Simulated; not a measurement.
# What other settings do to the phonons of TiSi (model cell, started as NiAs type), part 2 of 2

Wanted: the effect of changed and faulty phonon settings on TiSi (model cell, started as NiAs type).

DFT PBEsol, scalar-relativistic, plane waves, PAW.

So far. Step 2 (Response at finite wavevector): Symmetry leaves 3 wavevectors to solve. The lowest mode among them, the acoustic zeros apart, lies at q = (0.333, 0.333, 0) and is real, 58.7 cm⁻¹. Step 3 (Test: cold smearing 0.2 eV): With cold smearing 0.2 eV the modes at Γ move by up to 4.5 cm⁻¹.

The structure was built from a prototype and need not be the compound's stable phase.

### Step 4. Test: fixed occupations

The change under test: fixed occupations. Fixed occupations suit insulators. Against the base run the input also has a 2×2×1 q mesh and a cap on SCF iterations.

The input, input.yaml:

```yaml
crystal:
  lattice:
    - [3.4189382835, 0.0, 0.0]
    - [-1.7094691418, 2.9608874074, 0.0]
    - [0.0, 0.0, 6.497065963]
  atoms:
    - { symbol: Ti, position: [0.0, 0.0, 0.0] }
    - { symbol: Ti, position: [0.0, 0.0, 0.5] }
    - { symbol: Si, position: [0.3333333333, 0.6666666667, 0.25] }
    - { symbol: Si, position: [0.6666666667, 0.3333333333, 0.75] }
kpoints:
  mp_grid: { grid: [12, 12, 6] }
hamiltonian:
  xc: pbesol
scf:
  occupations: { method: fixed }
  max_iter: 100
output:
  eigenvalues: true
phonons:
  method: dfpt
  qmesh: [2, 2, 1]
  temperatures: { t_max: 1000, t_step: 50 }
  qpath:
    path:
      - [[0.0, 0.0, 0.0], [0.5, 0.0, 0.0], [0.33333333, 0.33333333, 0.0], [0.0, 0.0, 0.0], [0.0, 0.0, 0.5], [0.5, 0.0, 0.5], [0.33333333, 0.33333333, 0.5], [0.0, 0.0, 0.5]]
      - [[0.5, 0.0, 0.5], [0.5, 0.0, 0.0]]
      - [[0.33333333, 0.33333333, 0.5], [0.33333333, 0.33333333, 0.0]]
    npoints: 10
```

Launch:

```bash
$ dft run input.yaml --threads 4 --pin off --max-ram 7168MiB --backend cpu --events-out ev --progress --plain --runs-dir out
```

Numbers of over 12 decimals in the logs are rounded to 6 here.

Output:

```text
Engine: dft, aarch64-unknown-linux-gnu
Pseudopotentials: kind: paw
Pseudopotential: Ti, paw, valence charge 12, recommended cutoff 420 eV (normal), Ti.paw
Pseudopotential: Si, paw, valence charge 4, recommended cutoff 420 eV (normal), Si.paw
Functional definition: PBEsol
  exchange = pbesol_x
  correlation = pbesol_c
Crystal: 4 atoms, lattice volume = 65.770 Å³
Basis set: ecut = 420 eV, 1305 PW (Γ), exchange–correlation on 48×48×96 points (8 copies of the dense FFT grid, shifted against one another)
Bands: 20, of which v1, the nominal top of the filled ones, is band 16 counted from 1 (15 counted from 0)
Symmetry: 24 space group operations
k-points: 76 of 864
Non-local potential: Ti, projectors of the file, l = 0: 3, l = 1: 2, l = 2: 3, l = 3: 1
Non-local potential: Si, projectors of the file, l = 0: 2, l = 1: 2, l = 2: 2
PAW form: soft (Blöchl's): semilocal exchange-correlation on the pseudo side does not see the compensation charge
PAW frozen core: Ti, regenerated for the run's functional, and the local potential with it (the file was generated under x = pbe(κ = 0.804, μ = 0.219515), c = pbe(β = 0.066725))
PAW frozen core: Si, regenerated for the run's functional, and the local potential with it (the file was generated under x = pbe(κ = 0.804, μ = 0.219515), c = pbe(β = 0.066725))
PAW one-centre angular grid: Ti, 590 points (default); XC on 64 Gauss nodes
PAW one-centre angular grid: Si, 110 points (default); XC on 64 Gauss nodes
Initial density: superposition of atomic densities (neutral atoms: chi_scale 0, normalization atom), corrected by the library's trained network
Initial wavefunctions: pseudopotential atomic-orbital guess
Functional: x = pbesol(κ = 0.804, μ = 0.123457), c = pbesol(β = 0.046)
SCF iter   1: F=—  HF=-6192.404918 eV  |F-HF|=—  |Δ(HF+E_count)|=         —  Δρ=8.24e-3  dr2=3.11e-2  ethr=1.77e-3  ⟨swp⟩=4.5  Hψ=6479  notcnv=0  defer=45
preconditioner: auto → Resta (q_TF=auto, 2.420 Å⁻¹)  ε∞=18.5  [insulator: Δε(μ)=0.006 eV  Ē_g=4.373 eV  n_scr=22 (ndim 8)  ℏωp=18.3 eV  f_vac=0.000  ε∞_Penn≈18.5]
SCF iter   2: F=—  HF=-6192.399595 eV  |F-HF|=—  |Δ(HF+E_count)|=   5.32e-3  Δρ=4.05e-3  dr2=6.62e-3  ethr=9.72e-5  ⟨swp⟩=2.8  Hψ=3128  notcnv=0  defer=145
SCF iter   3: F=—  HF=-6192.398887 eV  |F-HF|=—  |Δ(HF+E_count)|=   7.08e-4  Δρ=2.13e-3  dr2=2.10e-3  ethr=2.07e-5  ⟨swp⟩=2.5  Hψ=1992  notcnv=0  defer=150
SCF iter   4: F=—  HF=-6192.398463 eV  |F-HF|=—  |Δ(HF+E_count)|=   4.25e-4  Δρ=2.34e-4  dr2=3.41e-5  ethr=6.55e-6  ⟨swp⟩=2.1  Hψ=2093  notcnv=0  defer=150
SCF iter   5: F=—  HF=-6192.398457 eV  |F-HF|=—  |Δ(HF+E_count)|=   5.50e-6  Δρ=5.59e-5  dr2=1.75e-6  ethr=1.07e-7  ⟨swp⟩=2.0  Hψ=2109  notcnv=0  defer=3
SCF iter   6: F=—  HF=-6192.398458 eV  |F-HF|=—  |Δ(HF+E_count)|=   1.30e-6  Δρ=9.53e-6  dr2=5.98e-8  ethr=5.48e-9  ⟨swp⟩=2.5  Hψ=2454  notcnv=0  defer=2
SCF iter   7: F=—  HF=-6192.398458 eV  |F-HF|=—  |Δ(HF+E_count)|=   1.00e-9  Δρ=1.62e-6  dr2=1.91e-9  ethr=1.87e-10  ⟨swp⟩=2.0  Hψ=1960  notcnv=0  defer=2
SCF iter   8: F=—  HF=-6192.398458 eV  |F-HF|=—  |Δ(HF+E_count)|=  2.04e-10  Δρ=3.73e-7  dr2=9.09e-11  ethr=5.97e-12  ⟨swp⟩=2.6  Hψ=2501  notcnv=0  defer=2
SCF iter   9: F=-6192.398458 eV  HF=-6192.398458 eV  |F-HF|=9.09e-13  |Δ(HF+E_count)|=  1.55e-11  Δρ=5.49e-8  dr2=2.64e-12  ethr=1.00e-12  ⟨swp⟩=6.6  Hψ=7642  notcnv=0
SCF 1 converged in 9 iterations: F = -6192.398458 eV  dr2 = 2.64e-12
[...]
NSCF: frozen V_eff on 76 k-points
NSCF: frozen V_eff on 242 k-points
DFPT response loops at q = (0, 0, 0) (fractional): preconditioner auto → none (the input reference at scf.mixing.eps_inf says where Resta's filter doesn't serve); β = 0.50; Broyden in place of MSR1
NSCF: frozen V_eff on 484 k-points
Step failed. What follows is not a result of the run: it is the report of the last solve that finished, which converged after 9 SCF iterations.
Free energy (F): -6192.398458 eV
Harris-Foulkes:  -6192.398458 eV  (|F-HF|=9.09e-13)
Internal energy: -6192.398458 eV  (E = F + TS)
E sigma→0 (E₀):  -6192.398458 eV
Fermi energy:    11.359259 eV
--- Per-component energies (eV) ---
  E_band       = -323.263124
  E_kinetic    = 627.734684
  E_local      = -2027.233491  (includes V_loc(G=0)·N_el)
  E_nonlocal   = 71.467030
  E_hartree    = 844.976807
  E_xc         = -305.090428
  E_vxc        = -339.624191  (∫ρ·V_xc dr)
  E_paw        = -3042.687790  (= ΣΔE_a)
  E_vpaw       = -345.560944  (= ΣTr[D̂ρ^β])
  E_aug_tail   = 0.000227  (compensation charges beyond the density's cutoff)
  E_ewald      = -2361.907387
  E_core_change = 0.341890  (= ΣΔE_core)
  E_smearing   = -0.000000  (= −TS)
  E_closure    = 0.000000  (closes the sum)
  Σ components = -6192.398458   (vs F -6192.398458, Δ=0.00e0)
--- Band table (eV; the first three rows and the last of 76) ---
  k-point 0: bands = [... 12 lower, 10.0450, 10.0450, 11.3174, 11.3174, 11.5453, 11.5453, 12.8696, 12.8696]
  k-point 1: bands = [... 12 lower, 10.1115, 10.1115, 11.2048, 11.2048, 11.6049, 11.6049, 12.7109, 12.7109]
  k-point 2: bands = [... 12 lower, 10.3031, 10.3031, 10.9247, 10.9247, 11.7784, 11.7784, 12.3825, 12.3825]
  k-point 75: bands = [... 12 lower, 8.3279, 8.3279, 9.2271, 9.2271, 11.3100, 11.3100, 13.1801, 13.1801]
End of that report.
Error: the response at this wavevector couples the highest filled band at k = (0, 0, 0) (solve channel 0), 11.317404 eV, to an empty band under it a wavevector away, 11.214924 eV, and its solver takes only pairs whose filled levels lie under their empty ones. Fill the bands by a smearing (scf.occupations.method), at a wavevector that carries the k mesh onto itself
```

Wall time 25 s (4 threads of Arm Neoverse V1, shared host); peak memory 0.95 GiB.

The run ended with an error after its SCF cycle had converged; no result of it is taken.

The fault put into the input: fixed occupations on a metal.

### Step 5. Results

| Quantity | Value |
| --- | --- |
| highest optical mode at the zone centre (no LO-TO term), base | 435 cm⁻¹ |
| lowest optical zone-centre mode, base | 224 cm⁻¹ |
| highest optical mode at the zone centre (no LO-TO term), cold smearing 0.2 eV | 436 cm⁻¹ |
| lowest optical zone-centre mode, cold smearing 0.2 eV | 228 cm⁻¹ |

What this shows: With cold smearing 0.2 eV the modes at Γ move by up to 4.5 cm⁻¹. With fixed occupations the run ended with an error: fixed occupations on a metal. The q mesh is too sparse to interpolate, so only the solved wavevectors are given. With no gap, or one that is small against the smearing, the frequencies hang on the k mesh and the smearing, most of all near Kohn anomalies. The starting cell was built on a prototype and not taken from a measurement, so the phase need not exist. These are harmonic frequencies at zero temperature: anharmonic shifts, linewidths and thermal expansion are left out.

[Logs are printed without paths, hosts, clocks, repeated set-up lines and the standing remarks that a program may print on its own settings, such as how far it seeks lower states.]

[Hosts, paths, dates, database ids (printed as entryN), source tags and the programs' standing remarks are cut or masked in the printed files.]
